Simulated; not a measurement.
**ZrSeS (1T monolayer (Janus)): the G0W0 gap against the k mesh**

How dense a mesh does GW need for ZrSeS (1T monolayer (Janus)), and how does the time grow?

Method: G0W0 on PBE, plane waves, PAW; PAW set soft_1.

**1. The starting structure**

The cell holds 3 atoms: 1 Zr, 1 S and 1 Se. Its edges and angles: a = 3.748 Å, b = 3.748 Å, c = 29.200 Å, α = 90.0°, β = 90.0°, γ = 120.0°. Vacuum lies along c.

The structure was relaxed with PBE. The runs that relaxed it are not among those shown. The Coulomb interaction is cut off across the vacuum.

**2. The 3×3×1 mesh**

Now the one-shot GW correction: screening in the RPA, then the self-energy of the levels asked for. This step takes PAW set soft_1 files.

Input file input.yaml:

```yaml
crystal:
  lattice:
    - [3.7477856942, 0.0, 0.0]
    - [-1.8738928471, 3.2456776191, 0.0]
    - [0.0, 0.0, 29.2]
  atoms:
    - { symbol: Zr, position: [0.0, 0.0, 0.504270718] }
    - { symbol: S, position: [0.3333333333, 0.6666666667, 0.551681759] }
    - { symbol: Se, position: [0.6666666667, 0.3333333333, 0.448318241] }
  periodic: [true, true, false]
kpoints:
  mp_grid: { grid: [3, 3, 1] }
hamiltonian:
  xc: pbe
  pseudopotentials: { kind: paw, paw: { folder: soft_1 } }
scf:
  occupations: { method: fixed }
gw:
  n_empty_bands: 320
  ecut_chi: 54.0
  qp_bands: [v2, c2]
  qp_kpoints: band_edges
  screening: { model: contour_deformation }
```

Started as:

```sh
$ dft run input.yaml --threads 4 --pin off --max-ram 17510MiB --backend cpu --events-out ev --progress --plain --runs-dir out
```

Numbers of over 12 decimals in the logs are rounded to 6 here.

Output:

```text
Engine: dft, aarch64-unknown-linux-gnu
Pseudopotentials: kind: paw
Pseudopotential: Zr, paw, valence charge 12, recommended cutoff 420 eV (normal), soft_1/Zr.paw
Pseudopotential: S, paw, valence charge 6, recommended cutoff 420 eV (normal), soft_1/S.paw
Pseudopotential: Se, paw, valence charge 16, recommended cutoff 420 eV (normal), soft_1/Se.paw
Functional definition: PBE
  parameter kappa = 0.804
  parameter beta = 0.066725
  exchange = pbe_x(kappa = kappa, mu = beta*pi^2/3)
  correlation = pbe_c(beta = beta)
Crystal: 3 atoms, lattice volume = 355.192 Å³
Basis set: ecut = 420 eV, 6973 PW (Γ)
Bands: 21, of which v1, the nominal top of the filled ones, is band 17 counted from 1 (16 counted from 0)
Symmetry: 6 space group operations
Space group: P3m1 (ITA 156), of the structure as read, at distance tolerance 7.1e-5 Å
k-points: 3 of 9 (time reversal used)
Non-local potential: Zr, projectors of the file, l = 0: 3, l = 1: 2, l = 2: 2, l = 3: 1
Non-local potential: S, projectors of the file, l = 0: 2, l = 1: 2, l = 2: 1
Non-local potential: Se, projectors of the file, l = 0: 2, l = 1: 2, l = 2: 3, l = 3: 1
PAW form: soft (Blöchl's): semilocal exchange-correlation on the pseudo side does not see the compensation charge
PAW one-centre angular grid: Zr, 590 points (default); XC on 64 Gauss nodes
PAW one-centre angular grid: S, 110 points (default); XC on 64 Gauss nodes
PAW one-centre angular grid: Se, 590 points (default); XC on 64 Gauss nodes
Initial density: superposition of atomic densities (neutral atoms: chi_scale 0, normalization atom)
Initial wavefunctions: pseudopotential atomic-orbital guess
Functional: x = pbe(κ = 0.804, μ = 0.219515), c = pbe(β = 0.066725)
SCF iter   1: F=—  HF=-10559.922452 eV  |F-HF|=—  |Δ(HF+E_count)|=         —  Δρ=2.12e-2  dr2=2.61e0  ethr=3.10e-3  ⟨swp⟩=7.0  Hψ=345  notcnv=0  defer=5
preconditioner: auto → none  [insulator: Δε(μ)=1.617 eV  Ē_g=8.229 eV  n_scr=16 (ndim 8)  ℏωp=7.9 eV  f_vac=0.759  ε∞_Penn≈1.9]
SCF iter   2: F=—  HF=-10559.353667 eV  |F-HF|=—  |Δ(HF+E_count)|=   5.69e-1  Δρ=1.20e-2  dr2=1.08e0  ethr=3.10e-3  ⟨swp⟩=4.7  Hψ=180  notcnv=0  defer=6
SCF iter   3: F=—  HF=-10559.245353 eV  |F-HF|=—  |Δ(HF+E_count)|=   1.08e-1  Δρ=6.87e-3  dr2=4.26e-1  ethr=3.10e-3  ⟨swp⟩=4.0  Hψ=120  notcnv=0  defer=4
SCF iter   4: F=—  HF=-10559.185349 eV  |F-HF|=—  |Δ(HF+E_count)|=   6.00e-2  Δρ=3.59e-3  dr2=8.04e-2  ethr=1.25e-3  ⟨swp⟩=2.0  Hψ=105  notcnv=0  defer=6
SCF iter   5: F=—  HF=-10559.241201 eV  |F-HF|=—  |Δ(HF+E_count)|=   5.59e-2  Δρ=3.80e-3  dr2=6.03e-1  ethr=2.37e-4  ⟨swp⟩=5.0  Hψ=128  notcnv=0  defer=6  recentre
SCF iter   6: F=—  HF=-10559.178794 eV  |F-HF|=—  |Δ(HF+E_count)|=   6.24e-2  Δρ=4.77e-4  dr2=5.50e-4  ethr=2.37e-4  ⟨swp⟩=4.0  Hψ=120  notcnv=0  defer=6
SCF iter   7: F=—  HF=-10559.178914 eV  |F-HF|=—  |Δ(HF+E_count)|=   1.20e-4  Δρ=1.95e-4  dr2=7.71e-5  ethr=1.62e-6  ⟨swp⟩=4.7  Hψ=171  notcnv=0  defer=6
SCF iter   8: F=—  HF=-10559.178929 eV  |F-HF|=—  |Δ(HF+E_count)|=   1.52e-5  Δρ=6.17e-5  dr2=8.35e-6  ethr=2.27e-7  ⟨swp⟩=2.7  Hψ=128  notcnv=0  defer=6
SCF iter   9: F=—  HF=-10559.178933 eV  |F-HF|=—  |Δ(HF+E_count)|=   3.32e-6  Δρ=1.67e-5  dr2=4.33e-7  ethr=2.46e-8  ⟨swp⟩=3.7  Hψ=132  notcnv=0  defer=6
SCF iter  10: F=-10559.178933 eV  HF=-10559.178933 eV  |F-HF|=8.67e-9  |Δ(HF+E_count)|=   3.28e-7  Δρ=3.21e-6  dr2=1.98e-8  ethr=2.94e-10  ⟨swp⟩=14.0  Hψ=378  notcnv=0
SCF 1 converged in 10 iterations: F = -10559.178933 eV  dr2 = 1.98e-8
[...]
NSCF: frozen V_eff on 3 k-points
G₀W₀ screening: q 1/3
[... further progress lines ...]
NSCF: frozen V_eff on 1 k-points
SCF converged after 10 iterations
Free energy (F): -10559.178933 eV
Harris-Foulkes:  -10559.178933 eV  (|F-HF|=8.67e-9)
Internal energy: -10559.178933 eV  (E = F + TS)
E sigma→0 (E₀):  -10559.178933 eV
Fermi energy:    -5.813666 eV
--- Per-component energies (eV) ---
  E_band       = -1002.291645
  E_kinetic    = 531.738881
  E_local      = -53958.466906  (includes V_loc(G=0)·N_el)
  E_nonlocal   = -247.612422
  E_hartree    = 26659.870343
  E_xc         = -329.341005
  E_vxc        = -356.524333  (∫ρ·V_xc dr)
  E_paw        = -5701.746376  (= ΣΔE_a)
  E_vpaw       = -291.153737  (= ΣTr[D̂ρ^β])
  E_aug_tail   = -0.000397  (compensation charges beyond the density's cutoff)
  E_ewald      = 22486.378948
  E_smearing   = -0.000000  (= −TS)
  E_closure    = 0.000000  (closes the sum)
  Σ components = -10559.178933   (vs F -10559.178933, Δ=0.00e0)
--- Band table (eV) ---
  k-point 0: bands = [... 13 lower, -8.7059, -6.9206, -5.8137, -5.8137, -4.6442, -4.6442, -3.8336, -1.1328]
  k-point 1: bands = [... 13 lower, -8.4904, -8.4508, -6.8836, -6.8291, -4.9855, -3.2729, -3.0171, -1.3219]
  k-point 2: bands = [... 13 lower, -9.0981, -8.0057, -7.7705, -7.6996, -3.9632, -3.3980, -3.1173, -1.3375]
--- G₀W₀: contour deformation, 7 samples at zero and on the imaginary axis and 1 off it, 9 q-points, 320 empty bands' worth ---
  eigenvalues of the whole cell's RPA ε∞ on this k-mesh (on a slab, of 1 + 4πα/V) = 1.1628, 7.9957, 7.9957; static W/v taken at q = 0 is 0.351081
  bands read: the sum over 337 bands ends inside a degenerate multiplet in 1 slot, whose members it reads at an even weight; the widest, k=0: bands 337 to 338 (counted from 1) at 1/2 each
  gw.qp_kpoints: band_edges: 3 of 3 stored k-points solved, in 1 pass; an edge of the gap read off the rows below is read off those points alone
    ik  band        ε_KS         Σx   Σc(E_QP)       V_xc       Z   E_QP_lin       E_QP  E_QP is
     0    16     -5.8137   -17.9597     2.2056   -15.7051  0.6726    -5.8628    -5.8627  root
     0    17     -5.8137   -17.9597     2.2056   -15.7051  0.6726    -5.8628    -5.8627  root
     0    18     -4.6442   -10.0590    -5.2033   -15.8904  0.6644    -3.9779    -4.0160  root
     0    19     -4.6442   -10.0590    -5.2033   -15.8904  0.6644    -3.9779    -4.0160  root
     1    16     -6.8836   -17.2202     2.4246   -14.6643  0.6606    -7.0160    -7.0149  root
     1    17     -6.8291   -17.4924     2.2940   -15.0733  0.6608    -6.9552    -6.9542  root
     1    18     -4.9855    -9.7152    -4.5363   -14.7414  0.6707    -4.4766    -4.4956  root
     1    19     -3.2729   -10.8287    -5.6448   -17.1364  0.6491    -2.5760    -2.6100  root
     2    16     -7.7705   -17.4134     2.5833   -14.7117  0.6481    -7.8918    -7.8889  root
     2    17     -7.6996   -17.3571     2.9168   -14.1983  0.6545    -7.9459    -7.9415  root
     2    18     -3.9632    -9.8941    -5.4672   -15.9706  0.6585    -3.3196    -3.3540  root
     2    19     -3.3980   -10.7619    -5.2318   -16.6017  0.6503    -2.7611    -2.7900  root
```

It took 36 s on 4 threads of Arm Neoverse V1, shared host; peak memory 2.2 GiB.

This step gave:

```
bands summed                                 : 337
plane waves in the screening matrix          : 311
q-points in the mesh                         : 9
G0W0 gap on the mesh                         : 1.367 eV
k of the valence top                         : 0, 0, 0
k of the conduction bottom                   : 0, 0.3333, 0
starting gap on the mesh                     : 0.8282 eV
Z at the valence top                         : 0.6726
Z at the conduction bottom                   : 0.6707
least direct G0W0 gap on the computed points : 1.847 eV
```

The gap on the mesh goes from 0.83 eV to 1.37 eV, a correction of +0.54 eV. Between the two edge states, bare exchange in place of the xc potential would open the gap by 7.28 eV, and correlation takes back 6.74 eV.

**3. The 6×6×1 mesh**

Only the mesh changes. It samples the long-range screening, which converges on its own terms.

Changes to input.yaml since step 2:

```diff
@@ -11,3 +11,3 @@
 kpoints:
-  mp_grid: { grid: [3, 3, 1] }
+  mp_grid: { grid: [6, 6, 1] }
 hamiltonian:
```

Output:

```text
[...]
Crystal: 3 atoms, lattice volume = 355.192 Å³
Basis set: ecut = 420 eV, 6973 PW (Γ)
Bands: 21, of which v1, the nominal top of the filled ones, is band 17 counted from 1 (16 counted from 0)
[... 1 set-up line as in the run before ...]
[...]
k-points: 7 of 36 (time reversal used)
[...]
SCF iter   1: F=—  HF=-10560.060001 eV  |F-HF|=—  |Δ(HF+E_count)|=         —  Δρ=2.04e-2  dr2=2.41e0  ethr=3.10e-3  ⟨swp⟩=7.0  Hψ=823  notcnv=0  defer=13
[...]
SCF iter  11: F=-10559.380080 eV  HF=-10559.380080 eV  |F-HF|=3.31e-9  |Δ(HF+E_count)|=   3.39e-8  Δρ=5.63e-7  dr2=4.21e-9  ethr=2.94e-10  ⟨swp⟩=11.4  Hψ=735  notcnv=0
SCF 1 converged in 11 iterations: F = -10559.380080 eV  dr2 = 4.21e-9
[...]
NSCF: frozen V_eff on 7 k-points
G₀W₀ screening: q 1/7
[... further progress lines ...]
SCF converged after 11 iterations
Free energy (F): -10559.380080 eV
[...]
0    16     -5.8784   -17.5682     1.6463   -15.6976  0.7012    -6.1052    -6.1027  root
     0    17     -5.8784   -17.5682     1.6463   -15.6976  0.7012    -6.1052    -6.1027  root
     0    18     -4.6224   -10.4340    -4.6801   -15.8887  0.6909    -3.8014    -3.8478  root
     0    19     -4.6224   -10.4340    -4.6801   -15.8887  0.6909    -3.8014    -3.8478  root
     1    16     -6.5519   -17.0394     2.1211   -14.5795  0.6875    -6.8976    -6.8905  root
     1    17     -6.4862   -16.9685     1.4643   -15.2828  0.6932    -6.7105    -6.7076  root
     1    18     -4.6143   -10.2472    -4.4330   -15.3961  0.6918    -3.8564    -3.8984  root
     1    19     -3.8892   -10.9638    -4.7218   -16.4309  0.6726    -3.0977    -3.1439  root
[...]
6    16     -7.8174   -17.4679     2.4604   -14.7131  0.6499    -8.1203    -8.1119  root
     6    17     -7.7503   -17.3695     2.7427   -14.2248  0.6616    -8.1642    -8.1523  root
     6    18     -3.9254    -9.9378    -5.2426   -15.9409  0.6775    -3.1147    -3.1648  root
     6    19     -3.3940   -10.7285    -5.0919   -16.5864  0.6630    -2.5781    -2.6279  root
[key lines of the parts left out:]
Fermi energy:    -5.878412 eV
```

Wall time 2.3 min (4 threads); peak memory 3.1 GiB; 8.5 min of CPU time.

Numbers from this step:

* bands summed: 337
* plane waves in the screening matrix: 311
* q-points in the mesh: 36
* G0W0 gap on the mesh: 1.630 eV
* k of the valence top: 0, 0, 0
* k of the conduction bottom: 0, -0.5, 0
* starting gap on the mesh: 0.7507 eV
* Z at the valence top: 0.7012
* Z at the conduction bottom: 0.6975
* least direct G0W0 gap on the computed points: 2.255 eV

Against the run with 3×3×1 mesh, 320 empty bands, screening to 54 eV, PAW set soft_1 files, the gap moves by +0.26 eV, while the start moved by −0.08 eV. A band edge is found at another k point on this mesh.

**4. The 9×9×1 mesh**

Changes to input.yaml since step 3:

```diff
@@ -11,3 +11,3 @@
 kpoints:
-  mp_grid: { grid: [6, 6, 1] }
+  mp_grid: { grid: [9, 9, 1] }
 hamiltonian:
```

Output:

```text
[...]
Crystal: 3 atoms, lattice volume = 355.192 Å³
Basis set: ecut = 420 eV, 6973 PW (Γ)
Bands: 21, of which v1, the nominal top of the filled ones, is band 17 counted from 1 (16 counted from 0)
[... 1 set-up line as in the run before ...]
[...]
k-points: 12 of 81 (time reversal used)
[...]
1    19     -4.1994   -10.9512    -4.4733   -16.2080  0.6913    -3.3696    -3.4158  root
[...]
11    16     -7.8217   -17.4745     2.4303   -14.7128  0.6546    -8.1629    -8.1531  root
    11    17     -7.7545   -17.3704     2.7020   -14.2281  0.6692    -8.2076    -8.1949  root
    11    18     -3.9182    -9.9407    -5.1941   -15.9367  0.6849    -3.0654    -3.1163  root
    11    19     -3.3904   -10.7236    -5.0570   -16.5834  0.6675    -2.5366    -2.5876  root
[key lines of the parts left out:]
SCF converged after 11 iterations
Free energy (F): -10559.393220 eV
Fermi energy:    -5.884439 eV
```

It took 8.2 min on 4 threads; peak memory 2.9 GiB; 30 min of CPU time.

This step gave:

```yaml
bands_summed: 337
plane_waves_in_the_screening_matrix: 311
g0w0_gap_on_the_mesh: 1.741 eV
k_of_the_valence_top: 0, 0, 0
k_of_the_conduction_bottom: 0, 0.4444, 0
starting_gap_on_the_mesh: 0.7803 eV
least_direct_g0w0_gap_on_the_computed_points: 2.341 eV
```

Against the run with 6×6×1 mesh, 320 empty bands, screening to 54 eV, PAW set soft_1 files, the gap moves by +0.11 eV, while the start moved by +0.03 eV. A band edge is found at another k point on this mesh.

**5. The meshes together**

Times are wall times on 4 threads of Arm Neoverse V1, shared host, good to a factor of about two.

| mesh | points | irreducible | start (eV) | G0W0 (eV) | shift (eV) | mean of 1 + 4πα/V (set by the cell height) | time |
| --- | --- | --- | --- | --- | --- | --- | --- |
| 3×3×1 | 9 | 3 | 0.828 | 1.367 | +0.539 | 5.72 | 36 s |
| 6×6×1 | 36 | 7 | 0.751 | 1.630 | +0.880 | 3.33 | 2.3 min |
| 9×9×1 | 81 | 12 | 0.780 | 1.741 | +0.961 | 2.89 | 8.2 min |

**6. Summary of results**

```yaml
3x3x1: 1.367 eV (shift +0.539)
6x6x1: 1.630 eV (shift +0.880)
9x9x1: 1.741 eV (shift +0.961)
settings: PBE start, 320 empty bands, 54 eV
```

In words: The shift is +0.54 eV on 3×3×1 and +0.96 eV on 9×9×1. On 9×9×1 the edges lie at Γ and (0.000, 0.444, 0.000), on 6×6×1 at Γ and (0.000, 0.500, 0.000), so these two shifts belong to different pairs of states. The mean of 1 + 4πα/V (set by the cell height) ranges from 2.89 to 5.72 and ends at 2.89; the coarsest mesh overstates it. The starting gap changes too, by 0.08 eV, since the meshes hold different points and converge the density differently. From 9 to 81 points the time grows 14-fold. Bands and cutoff are modest here, so the values stand off the basis limit. The mesh in the plane is coarse for a sheet; gap and any exciton binding can still move on denser ones. The many-body steps are scalar-relativistic: spin-orbit coupling is not in them.

[Paths, hosts, dates, memory and timing lines, banners, echoed tables and standing remarks are left out of the program output.]

[Logs are printed without paths, hosts, clocks, repeated set-up lines and the standing remarks that a program may print on its own settings, such as how far it seeks lower states.]

[Runs of the session that timed out or met a known fault of the program may be left out.]

[Cells called generated may have been cut or substituted from an entry of the Crystallography Open Database or the Materials Project.]

[Hosts, paths, dates, database ids (printed as entryN), source tags and the programs' standing remarks are cut or masked in the printed files.]
